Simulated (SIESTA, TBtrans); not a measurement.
# Green-function transport: 1 layer of Rh in Au(111), on the host's in-plane sites, first of a series, part 3 of 3

Aim: the trend of the conductance over a series that starts from 1 layer of Rh in Au(111), on the host's in-plane sites. The current runs along the third cell vector; the first and last atoms are layers of the leads.

SIESTA 5.4.2 and TBtrans 5.4.2; PBEsol, numerical atomic orbitals (DZP), PseudoDojo norm-conserving files converted to PSML; Green functions with half-infinite leads (the session's first sound run).

So far, conductance (G₀): step 4 (transmission at zero bias, 15 atoms, case layers 1) 0.656; step 6 (2 layers of Rh in Au(111), on the host's in-plane sites, case …) 0.542; step 8 (3 layers of Rh in Au(111), on the host's in-plane sites, case …) 0.680. Also open channels of the lead: 0.805 in steps 4, 6 and 8.

## (9) The junction at zero bias, 18 atoms, case layers 4

This step: PBEsol, numerical atomic orbitals (DZP), PseudoDojo norm-conserving files converted to PSML; periodic run of the junction (SIESTA 5.4.2).

System of this step: 4 layers of Rh in Au(111), on the host's in-plane sites. The cell holds 18 atoms: 14 Au and 4 Rh. Cell: a = 2.949 Å, b = 2.949 Å, c = 41.167 Å, α = 90.0°, β = 90.0°, γ = 60.0°. Regions: left electrode layer, 3 atoms (3 Au); scattering region, 12 atoms (8 Au and 4 Rh); right electrode layer, 3 atoms (3 Au). The structure's axis is c.

Changed here: layers 4.

Input file DEV.fdf:

```
SystemLabel DEV
NumberOfAtoms 18
NumberOfSpecies 2
%block ChemicalSpeciesLabel
  1 79 Au
  2 45 Rh
%endblock ChemicalSpeciesLabel
LatticeConstant 1.0 Ang
%block LatticeVectors
  2.948635 0.000000 0.000000
  1.474318 2.553593 0.000000
  0.000000 0.000000 41.167165
%endblock LatticeVectors
AtomicCoordinatesFormat Ang
%block AtomicCoordinatesAndAtomicSpecies
  0.000000 0.000000 1.203775 1
  1.474318 0.851198 3.611326 1
  2.948635 1.702395 6.018877 1
  0.000000 0.000000 8.426427 1
  1.474318 0.851198 10.833978 1
  2.948635 1.702395 13.241528 1
  0.000000 0.000000 15.377986 2
  1.474318 0.851198 17.243350 2
  2.948635 1.702395 19.108714 2
  0.000000 0.000000 20.974078 2
  1.474318 0.851198 23.110535 1
  2.948635 1.702395 25.518086 1
  0.000000 0.000000 27.925636 1
  1.474318 0.851198 30.333187 1
  2.948635 1.702395 32.740737 1
  0.000000 0.000000 35.148288 1
  1.474318 0.851198 37.555839 1
  2.948635 1.702395 39.963389 1
%endblock AtomicCoordinatesAndAtomicSpecies
XC.Functional GGA
XC.Authors PBEsol
PAO.BasisSize DZP
PAO.EnergyShift 0.01 Ry
PAO.SplitNorm 0.15
Mesh.Cutoff 300 Ry
ElectronicTemperature 300 K
Spin non-polarized
MaxSCFIterations 200
SCF.MustConverge true
SCF.DM.Tolerance 0.0001
SCF.H.Tolerance 0.001 eV
SCF.Mixer.Method Pulay
SCF.Mixer.Weight 0.05
SCF.Mixer.History 10
WriteMullikenPop 1
%block kgrid.MonkhorstPack
  10 0 0 0.0
  0 10 0 0.0
  0 0 2 0.0
%endblock kgrid.MonkhorstPack
%block TS.Elecs
  Left
  Right
%endblock TS.Elecs
%block TS.Elec.Left
  HS ELEC.TSHS
  DM-init bulk
  chemical-potential Left
  semi-inf-direction -A3
  electrode-position 1
  bulk true
  Eta 0.0001 eV
  Out-of-core true
  tbt.Out-of-core false
%endblock TS.Elec.Left
%block TS.Elec.Right
  HS ELEC.TSHS
  DM-init bulk
  chemical-potential Right
  semi-inf-direction +A3
  electrode-position end -1
  bulk true
  Eta 0.0001 eV
  Out-of-core true
  tbt.Out-of-core false
%endblock TS.Elec.Right
%block TS.ChemPots
  Left
  Right
%endblock TS.ChemPots
%block TS.ChemPot.Left
  mu V/2
  contour.eq
    begin
      C-Left
      T-Left
    end
%endblock TS.ChemPot.Left
%block TS.Contour.C-Left
  part circle
  from -130.0 eV + V/2 to -10 kT + V/2
  points 40
  method g-legendre
%endblock TS.Contour.C-Left
%block TS.Contour.T-Left
  part tail
  from prev to inf
  points 10
  method g-fermi
%endblock TS.Contour.T-Left
%block TS.ChemPot.Right
  mu -V/2
  contour.eq
    begin
      C-Right
      T-Right
    end
%endblock TS.ChemPot.Right
%block TS.Contour.C-Right
  part circle
  from -130.0 eV - V/2 to -10 kT - V/2
  points 40
  method g-legendre
%endblock TS.Contour.C-Right
%block TS.Contour.T-Right
  part tail
  from prev to inf
  points 10
  method g-fermi
%endblock TS.Contour.T-Right
TS.Elecs.Neglect.Principal true
TS.Contours.Eq.Pole 2.5 eV
%block TS.Contours.nEq
  neq
%endblock TS.Contours.nEq
%block TS.Contour.nEq.neq
  part line
  from -|V|/2 - 5 kT to |V|/2 + 5 kT
  delta 0.02 eV
  method mid-rule
%endblock TS.Contour.nEq.neq
Diag.ParallelOverK true
SaveElectrostaticPotential true
DM.UseSaveDM true
SolutionMethod diagon
TS.HS.Save true
```

Command:

```console
$ OMP_NUM_THREADS=1 mpirun -n 4 siesta DEV.fdf > s3.scf0.out
```

Log:

```text
[...]
initatomlists: Number of atoms, orbitals, and projectors:     18   342   422
siesta: k-grid: Number of k-points = 116
Attempting to read DM from file... Failed...
InitMesh: MESH = 30 x 30 x 432 = 388800
[...]
iscf     Eharris(eV)        E_KS(eV)     FreeEng(eV)     dDmax    Ef(eV) dHmax(eV)
[...]
scf:   25   -68896.258199   -68896.258185   -68896.289679  0.000264 -2.094955  0.003610
   scf:   26   -68896.258204   -68896.258195   -68896.289681  0.000174 -2.095427  0.006846
   scf:   27   -68896.258205   -68896.258200   -68896.289683  0.000150 -2.095185  0.000923
   scf:   28   -68896.258202   -68896.258201   -68896.289683  0.000036 -2.095151  0.000767
[...]
SCF Convergence by DM+H criterion
max |DM_out - DM_in|         :     0.0000360161
max |H_out - H_in|      (eV) :     0.0007674094
SCF cycle converged after 28 iterations
siesta:         Total =  -68896.258201
siesta:         Fermi =      -2.095151
Job completed
```

Elapsed: 2.8 min, on 4 MPI ranks of Arm Neoverse V1, shared host; peak memory 0.95 GiB.

Counted from each run's Fermi level, the end layer's on-site energies lie 0.0065 eV from those of the bulk electrode, a small step on average. The largest force on an atom between the electrode layers is 1.6 eV/Å, so this geometry lies well off its minimum at this level.

## (10) Transmission at zero bias, 18 atoms, case layers 4

This step: PBEsol, numerical atomic orbitals (DZP), PseudoDojo norm-conserving files converted to PSML; Hamiltonian of the periodic cell between leads' self-energies (TBtrans 5.4.2).

Input file TBT.fdf:

```
TS.Voltage 0 eV
TBT.HS DEV.TSHS
%block TBT.k
  18 0 0 0.0
  0 18 0 0.0
  0 0 1 0.0
%endblock TBT.k
%block TBT.Contour.line
  from -1.02 eV to 1.02 eV
  delta 0.04 eV
  method mid-rule
%endblock TBT.Contour.line
TBT.T.Bulk true
TBT.DOS.Gf true
TBT.T.Eig 0
TBT.Elecs.Eta 0.0001 eV
%include DEV.fdf
```

Command:

```console
$ OMP_NUM_THREADS=1 mpirun -n 4 tbtrans TBT.fdf > s3.tbt0.out
```

Log:

```text
[set-up: chosen lines alone; mixer, timer, moment and ruler lines and repeats of a warning are left out throughout]
                           *  WELCOME TO TBtrans  *
reinit: Reading from file TBT.fdf
reinit: System Label: DEV
tbt: Number of transport k-points = 164
tbt: Electronic temperature (reference)             =  300.0000 K
tbt: No applied bias
tbt:           >> Electrodes <<
tbt: >> Left
tbt:   Chemical shift                               =    0.000000 eV
tbt:   Electronic temperature                       =  300.000000 K
[...]
tbt:   Electronic temperature                       =  300.000000 K
tbt:   Electrode self-energy imaginary Eta          =  0.1000E-03 eV
ts:              >> TBtrans contour <<
 Left principal cell is perfect!
 Right principal cell is perfect!
Region (12): [A]-device
  [ 4 -- 15 ]
  [ 1 -- 3 ]
  [ 4 -- 5 ]
  [ 16 -- 18 ]
  [ 14 -- 15 ]
Region (6): [TRI] device region
tbt: [memory] sum of electrode and sparse: 4.852 MB
tbt: Estimated file size of DEV.TBT.nc: 11.018 MB
[...]
Currents (ensure entire Fermi function window):
Left -> Right, V [V] / I [A]:  0.00000     V /  0.00000     A
Left -> Right, V [V] / P [W]:  0.00000     V /  0.00000     W
```

Elapsed: 54 s, on 4 MPI ranks; peak memory 0.21 GiB.

One spin. Table of transmission by energy, zero at the Fermi level:

| energy (eV) | transmission |
| --- | --- |
| -1.000 | 0.509 |
| -0.920 | 0.464 |
| -0.880 | 0.467 |
| -0.800 | 0.498 |
| -0.720 | 0.503 |
| -0.640 | 0.511 |
| -0.600 | 0.507 |
| -0.560 | 0.515 |
| -0.520 | 0.469 |
| -0.440 | 0.367 |
| -0.360 | 0.453 |
| -0.320 | 0.452 |
| -0.240 | 0.462 |
| -0.160 | 0.476 |
| -0.120 | 0.515 |
| -0.040 | 0.638 |
| 0.000 | 0.572 |
| 0.040 | 0.592 |
| 0.120 | 0.659 |
| 0.160 | 0.622 |
| 0.240 | 0.641 |
| 0.320 | 0.644 |
| 0.360 | 0.643 |
| 0.440 | 0.674 |
| 0.520 | 0.733 |
| 0.560 | 0.738 |
| 0.600 | 0.702 |
| 0.640 | 0.676 |
| 0.720 | 0.602 |
| 0.800 | 0.531 |
| 0.880 | 0.558 |
| 0.920 | 0.578 |
| 1.000 | 0.591 |

The conductance is 0.596 G0, 9.1 % under that of the case layers 1. Per area that is a resistance of 0.00163 Ω µm², or 0.424 fΩ m² once the contact resistance of the lead's 0.8053 channels (thermal mean) is taken off.

## (11) The junction at zero bias, 18 atoms, case layers 5

This step: PBEsol, numerical atomic orbitals (DZP), PseudoDojo norm-conserving files converted to PSML; periodic run of the junction (SIESTA 5.4.2).

System of this step: 5 layers of Rh in Au(111), on the host's in-plane sites. The cell holds 18 atoms: 13 Au and 5 Rh. Cell: a = 2.949 Å, b = 2.949 Å, c = 40.625 Å, α = 90.0°, β = 90.0°, γ = 60.0°. Regions: left electrode layer, 3 atoms (3 Au); scattering region, 12 atoms (7 Au and 5 Rh); right electrode layer, 3 atoms (3 Au). The structure's axis is c.

Changed here: layers 5.

DEV.fdf, as its differences from that of step 9:

```diff
@@ -11,3 +11,3 @@
   1.474318 2.553593 0.000000
-  0.000000 0.000000 41.167165
+  0.000000 0.000000 40.624978
 %endblock LatticeVectors
@@ -25,10 +25,10 @@
   0.000000 0.000000 20.974078 2
-  1.474318 0.851198 23.110535 1
-  2.948635 1.702395 25.518086 1
-  0.000000 0.000000 27.925636 1
-  1.474318 0.851198 30.333187 1
-  2.948635 1.702395 32.740737 1
-  0.000000 0.000000 35.148288 1
-  1.474318 0.851198 37.555839 1
-  2.948635 1.702395 39.963389 1
+  1.474318 0.851198 22.839442 2
+  2.948635 1.702395 24.975899 1
+  0.000000 0.000000 27.383450 1
+  1.474318 0.851198 29.791000 1
+  2.948635 1.702395 32.198551 1
+  0.000000 0.000000 34.606101 1
+  1.474318 0.851198 37.013652 1
+  2.948635 1.702395 39.421203 1
 %endblock AtomicCoordinatesAndAtomicSpecies
```

Command:

```console
$ OMP_NUM_THREADS=1 mpirun -n 4 siesta DEV.fdf > s4.scf0.out
```

Log:

```text
[...]
initatomlists: Number of atoms, orbitals, and projectors:     18   342   415
siesta: k-grid: Number of k-points = 116
Attempting to read DM from file... Failed...
InitMesh: MESH = 30 x 30 x 432 = 388800
[...]
iscf     Eharris(eV)        E_KS(eV)     FreeEng(eV)     dDmax    Ef(eV) dHmax(eV)
[...]
scf:   27   -68073.978178   -68073.978172   -68074.015273  0.000089 -2.162746  0.003463
   scf:   28   -68073.978178   -68073.978175   -68074.015273  0.000050 -2.162667  0.002584
   scf:   29   -68073.978187   -68073.978181   -68074.015274  0.000081 -2.162870  0.001887
   scf:   30   -68073.978186   -68073.978184   -68074.015274  0.000044 -2.162898  0.000873
[...]
SCF Convergence by DM+H criterion
max |DM_out - DM_in|         :     0.0000439730
max |H_out - H_in|      (eV) :     0.0008732581
SCF cycle converged after 30 iterations
siesta:         Total =  -68073.978184
siesta:         Fermi =      -2.162898
Job completed
```

Run time: 2.7 min. Hardware: 4 MPI ranks; peak memory 0.96 GiB.

Counted from each run's Fermi level, the end layer's on-site energies lie 0.013 eV from those of the bulk electrode, a small step on average. The largest force on an atom between the electrode layers is 1.3 eV/Å, so this geometry lies well off its minimum at this level.

## (12) T(E) at 0 V, 18 atoms, case layers 5

This step: PBEsol, numerical atomic orbitals (DZP), PseudoDojo norm-conserving files converted to PSML; Hamiltonian of the periodic cell between leads' self-energies (TBtrans 5.4.2).

TBT.fdf is that of step 10.

Command:

```console
$ OMP_NUM_THREADS=1 mpirun -n 4 tbtrans TBT.fdf > s4.tbt0.out
```

Log:

```text
[set-up: chosen lines alone; mixer, timer, moment and ruler lines and repeats of a warning are left out throughout]
                           *  WELCOME TO TBtrans  *
reinit: Reading from file TBT.fdf
reinit: System Label: DEV
tbt: Number of transport k-points = 164
tbt: Electronic temperature (reference)             =  300.0000 K
tbt: No applied bias
tbt:           >> Electrodes <<
tbt: >> Left
tbt:   Chemical shift                               =    0.000000 eV
tbt:   Electronic temperature                       =  300.000000 K
[...]
tbt:   Electronic temperature                       =  300.000000 K
tbt:   Electrode self-energy imaginary Eta          =  0.1000E-03 eV
ts:              >> TBtrans contour <<
 Left principal cell is perfect!
 Right principal cell is perfect!
Region (12): [A]-device
  [ 4 -- 15 ]
  [ 1 -- 3 ]
  [ 4 -- 5 ]
  [ 16 -- 18 ]
  [ 14 -- 15 ]
Region (5): [TRI] device region
tbt: [memory] sum of electrode and sparse: 4.995 MB
tbt: Estimated file size of DEV.TBT.nc: 11.018 MB
[...]
Currents (ensure entire Fermi function window):
Left -> Right, V [V] / I [A]:  0.00000     V /  0.00000     A
Left -> Right, V [V] / P [W]:  0.00000     V /  0.00000     W
```

Run time: 54 s. Hardware: 4 MPI ranks; peak memory 0.22 GiB.

One spin. The transmission by energy, zero at the Fermi level:

| energy (eV) | transmission |
| --- | --- |
| -1.000 | 0.352 |
| -0.960 | 0.387 |
| -0.880 | 0.436 |
| -0.840 | 0.456 |
| -0.800 | 0.489 |
| -0.720 | 0.520 |
| -0.680 | 0.468 |
| -0.640 | 0.425 |
| -0.560 | 0.484 |
| -0.520 | 0.481 |
| -0.440 | 0.530 |
| -0.400 | 0.524 |
| -0.360 | 0.527 |
| -0.280 | 0.558 |
| -0.240 | 0.574 |
| -0.200 | 0.515 |
| -0.160 | 0.552 |
| -0.120 | 0.460 |
| -0.080 | 0.460 |
| -0.040 | 0.468 |
| 0.000 | 0.538 |
| 0.040 | 0.604 |
| 0.080 | 0.596 |
| 0.120 | 0.600 |
| 0.200 | 0.589 |
| 0.240 | 0.581 |
| 0.280 | 0.598 |
| 0.360 | 0.567 |
| 0.400 | 0.576 |
| 0.440 | 0.587 |
| 0.520 | 0.597 |
| 0.560 | 0.619 |
| 0.640 | 0.685 |
| 0.680 | 0.682 |
| 0.720 | 0.633 |
| 0.800 | 0.628 |
| 0.840 | 0.621 |
| 0.880 | 0.623 |
| 0.960 | 0.633 |
| 1.000 | 0.617 |

The conductance is 0.535 G0, 18 % under that of the case layers 1. Per area that is a resistance of 0.00182 Ω µm², or 0.609 fΩ m² once the contact resistance of the lead's 0.8053 channels (thermal mean) is taken off.

## (13) The junction at zero bias, 18 atoms, case layers 6

This step: PBEsol, numerical atomic orbitals (DZP), PseudoDojo norm-conserving files converted to PSML; periodic run of the junction (SIESTA 5.4.2).

System of this step: 6 layers of Rh in Au(111), on the host's in-plane sites. The cell holds 18 atoms: 12 Au and 6 Rh. Its edges and angles: a = 2.949 Å, b = 2.949 Å, c = 40.083 Å, α = 90.0°, β = 90.0°, γ = 60.0°. Regions: left electrode layer, 3 atoms (3 Au); scattering region, 12 atoms (6 Au and 6 Rh); right electrode layer, 3 atoms (3 Au). The structure's axis is c.

Changed here: layers 6.

DEV.fdf, as its differences from that of step 11:

```diff
@@ -11,3 +11,3 @@
   1.474318 2.553593 0.000000
-  0.000000 0.000000 40.624978
+  0.000000 0.000000 40.082791
 %endblock LatticeVectors
@@ -26,9 +26,9 @@
   1.474318 0.851198 22.839442 2
-  2.948635 1.702395 24.975899 1
-  0.000000 0.000000 27.383450 1
-  1.474318 0.851198 29.791000 1
-  2.948635 1.702395 32.198551 1
-  0.000000 0.000000 34.606101 1
-  1.474318 0.851198 37.013652 1
-  2.948635 1.702395 39.421203 1
+  2.948635 1.702395 24.704806 2
+  0.000000 0.000000 26.841263 1
+  1.474318 0.851198 29.248814 1
+  2.948635 1.702395 31.656364 1
+  0.000000 0.000000 34.063915 1
+  1.474318 0.851198 36.471465 1
+  2.948635 1.702395 38.879016 1
 %endblock AtomicCoordinatesAndAtomicSpecies
```

Command:

```console
$ OMP_NUM_THREADS=1 mpirun -n 4 siesta DEV.fdf > s5.scf0.out
```

Log:

```text
[...]
initatomlists: Number of atoms, orbitals, and projectors:     18   342   408
siesta: k-grid: Number of k-points = 116
Attempting to read DM from file... Failed...
InitMesh: MESH = 30 x 30 x 432 = 388800
[...]
iscf     Eharris(eV)        E_KS(eV)     FreeEng(eV)     dDmax    Ef(eV) dHmax(eV)
[...]
scf:   28   -67251.761821   -67251.761783   -67251.801168  0.000395 -2.238440  0.005321
   scf:   29   -67251.761784   -67251.761784   -67251.801169  0.000060 -2.238758  0.002066
   scf:   30   -67251.761777   -67251.761781   -67251.801169  0.000060 -2.238968  0.001566
   scf:   31   -67251.761784   -67251.761782   -67251.801169  0.000022 -2.238894  0.000701
[...]
SCF Convergence by DM+H criterion
max |DM_out - DM_in|         :     0.0000222839
max |H_out - H_in|      (eV) :     0.0007007398
SCF cycle converged after 31 iterations
siesta:         Total =  -67251.761782
siesta:         Fermi =      -2.238894
Job completed
```

It took 2.8 min on 4 MPI ranks; peak memory 0.97 GiB.

Counted from each run's Fermi level, the end layer's on-site energies lie 0.018 eV from those of the bulk electrode, a small step on average. The largest force on an atom between the electrode layers is 1.4 eV/Å, so this geometry lies well off its minimum at this level.

## (14) Transmission at zero bias, 18 atoms, case layers 6

This step: PBEsol, numerical atomic orbitals (DZP), PseudoDojo norm-conserving files converted to PSML; Hamiltonian of the periodic cell between leads' self-energies (TBtrans 5.4.2).

TBT.fdf is that of step 12.

Command:

```console
$ OMP_NUM_THREADS=1 mpirun -n 4 tbtrans TBT.fdf > s5.tbt0.out
```

Log:

```text
[set-up: chosen lines alone; mixer, timer, moment and ruler lines and repeats of a warning are left out throughout]
                           *  WELCOME TO TBtrans  *
reinit: Reading from file TBT.fdf
reinit: System Label: DEV
tbt: Number of transport k-points = 164
tbt: Electronic temperature (reference)             =  300.0000 K
tbt: No applied bias
tbt:           >> Electrodes <<
tbt: >> Left
tbt:   Chemical shift                               =    0.000000 eV
tbt:   Electronic temperature                       =  300.000000 K
[...]
tbt:   Electronic temperature                       =  300.000000 K
tbt:   Electrode self-energy imaginary Eta          =  0.1000E-03 eV
ts:              >> TBtrans contour <<
 Left principal cell is perfect!
 Right principal cell is perfect!
Region (12): [A]-device
  [ 4 -- 15 ]
  [ 1 -- 3 ]
  [ 4 -- 5 ]
  [ 16 -- 18 ]
  [ 14 -- 15 ]
Region (5): [TRI] device region
tbt: [memory] sum of electrode and sparse: 5.139 MB
tbt: Estimated file size of DEV.TBT.nc: 11.018 MB
[...]
Currents (ensure entire Fermi function window):
Left -> Right, V [V] / I [A]:  0.00000     V /  0.00000     A
Left -> Right, V [V] / P [W]:  0.00000     V /  0.00000     W
```

Elapsed: 54 s, on 4 MPI ranks; peak memory 0.23 GiB.

One spin. Transmission against energy, zero at the Fermi level:

| energy (eV) | transmission |
| --- | --- |
| -1.000 | 0.440 |
| -0.920 | 0.290 |
| -0.800 | 0.370 |
| -0.720 | 0.413 |
| -0.600 | 0.398 |
| -0.520 | 0.440 |
| -0.440 | 0.420 |
| -0.320 | 0.422 |
| -0.240 | 0.525 |
| -0.160 | 0.536 |
| -0.040 | 0.640 |
| 0.000 | 0.622 |
| 0.040 | 0.662 |
| 0.160 | 0.602 |
| 0.240 | 0.528 |
| 0.320 | 0.512 |
| 0.440 | 0.502 |
| 0.520 | 0.564 |
| 0.600 | 0.639 |
| 0.720 | 0.679 |
| 0.760 | 0.683 |
| 0.800 | 0.649 |
| 0.920 | 0.598 |
| 1.000 | 0.584 |

The conductance is 0.634 G0, 3.3 % under that of the case layers 1. Per area that is a resistance of 0.00153 Ω µm², or 0.326 fΩ m² once the contact resistance of the lead's 0.8053 channels (thermal mean) is taken off.

## (15) Comparing the runs

The runs compared:

| case | conductance (G₀) |
| --- | --- |
| layers 1 | 0.6558 |
| layers 2 | 0.5423 |
| layers 3 | 0.6803 |
| layers 4 | 0.5958 |
| layers 5 | 0.5352 |
| layers 6 | 0.6339 |

The runs together. Table of transmission by energy, zero at the Fermi level:

| energy (eV) | layers 1 | layers 2 | layers 3 | layers 4 | layers 5 | layers 6 |
| --- | --- | --- | --- | --- | --- | --- |
| -1.000 | 0.476 | 0.472 | 0.474 | 0.509 | 0.352 | 0.440 |
| -0.920 | 0.503 | 0.484 | 0.518 | 0.464 | 0.414 | 0.290 |
| -0.800 | 0.506 | 0.553 | 0.460 | 0.498 | 0.489 | 0.370 |
| -0.760 | 0.525 | 0.562 | 0.478 | 0.481 | 0.519 | 0.413 |
| -0.680 | 0.492 | 0.583 | 0.466 | 0.506 | 0.468 | 0.418 |
| -0.600 | 0.481 | 0.558 | 0.460 | 0.507 | 0.480 | 0.398 |
| -0.520 | 0.479 | 0.556 | 0.477 | 0.469 | 0.481 | 0.440 |
| -0.400 | 0.509 | 0.550 | 0.492 | 0.401 | 0.524 | 0.430 |
| -0.360 | 0.525 | 0.558 | 0.483 | 0.453 | 0.527 | 0.402 |
| -0.280 | 0.503 | 0.567 | 0.516 | 0.447 | 0.558 | 0.457 |
| -0.200 | 0.544 | 0.551 | 0.624 | 0.440 | 0.515 | 0.548 |
| -0.120 | 0.568 | 0.551 | 0.674 | 0.515 | 0.460 | 0.588 |
| 0.000 | 0.673 | 0.546 | 0.678 | 0.572 | 0.538 | 0.622 |
| 0.120 | 0.711 | 0.464 | 0.673 | 0.659 | 0.600 | 0.604 |
| 0.160 | 0.716 | 0.442 | 0.661 | 0.622 | 0.583 | 0.602 |
| 0.200 | 0.716 | 0.427 | 0.654 | 0.601 | 0.589 | 0.560 |
| 0.280 | 0.690 | 0.416 | 0.629 | 0.670 | 0.598 | 0.540 |
| 0.400 | 0.676 | 0.447 | 0.653 | 0.670 | 0.576 | 0.492 |
| 0.480 | 0.696 | 0.466 | 0.602 | 0.698 | 0.581 | 0.545 |
| 0.520 | 0.693 | 0.503 | 0.600 | 0.733 | 0.597 | 0.564 |
| 0.600 | 0.676 | 0.592 | 0.602 | 0.702 | 0.651 | 0.639 |
| 0.680 | 0.651 | 0.626 | 0.605 | 0.643 | 0.682 | 0.672 |
| 0.800 | 0.659 | 0.653 | 0.583 | 0.531 | 0.628 | 0.649 |
| 0.920 | 0.679 | 0.677 | 0.571 | 0.578 | 0.628 | 0.598 |
| 1.000 | 0.684 | 0.681 | 0.569 | 0.591 | 0.617 | 0.584 |

## (16) Trend over the series

This step: conductance over a series of junctions (SIESTA post-processed).

The members are gathered to read the trend.

The conductance by layers:

| layers | conductance (G0 = 2e²/h, a cell) |
| --- | --- |
| 1.00 | 0.656 |
| 2.00 | 0.542 |
| 3.00 | 0.680 |
| 4.00 | 0.596 |
| 5.00 | 0.535 |
| 6.00 | 0.634 |

## (17) Results

* conductance, layers 1: 0.656 G₀
* conductance, layers 6: 0.634 G₀

In words: The conductance goes from 0.656 to 0.634 G0 as the number of layers goes from 1 to 6, not monotonically: its largest value, 0.680 G0, lies at 3 and its least, 0.535 G0, at 5. In the case layers 1 the junction passes 81 % of what the lead's channels allow. The geometry stands as built, unrelaxed; at zero bias the first case bears forces up to 0.89 eV/Å on atoms away from the electrode layers. In the case layers 5 T(E) doesn't run one way near the Fermi level; it lies from 0.46 to 0.60 within 0.08 eV. The transverse mesh and the energy step were not refined, so the conductance is not shown to be converged. The film keeps the host's in-plane lattice and layer stacking, a strained phase that need not be stable. Spin-orbit coupling is left out. Of the session's 22 records, 8 are not shown: repeated electrode runs and relaxations, cycles of the same form as earlier ones, some side tests of settings, or summaries that rest on unsound runs.

[Logs are printed without paths, hosts, clocks, repeated set-up lines and the standing remarks that a program may print on its own settings, such as how far it seeks lower states.]

[Hosts, paths, dates, database ids (printed as entryN), source tags and the programs' standing remarks are cut or masked in the printed files.]

[The hand estimate by Mott's formula is printed only where it lies within 25 % of the full integral.]
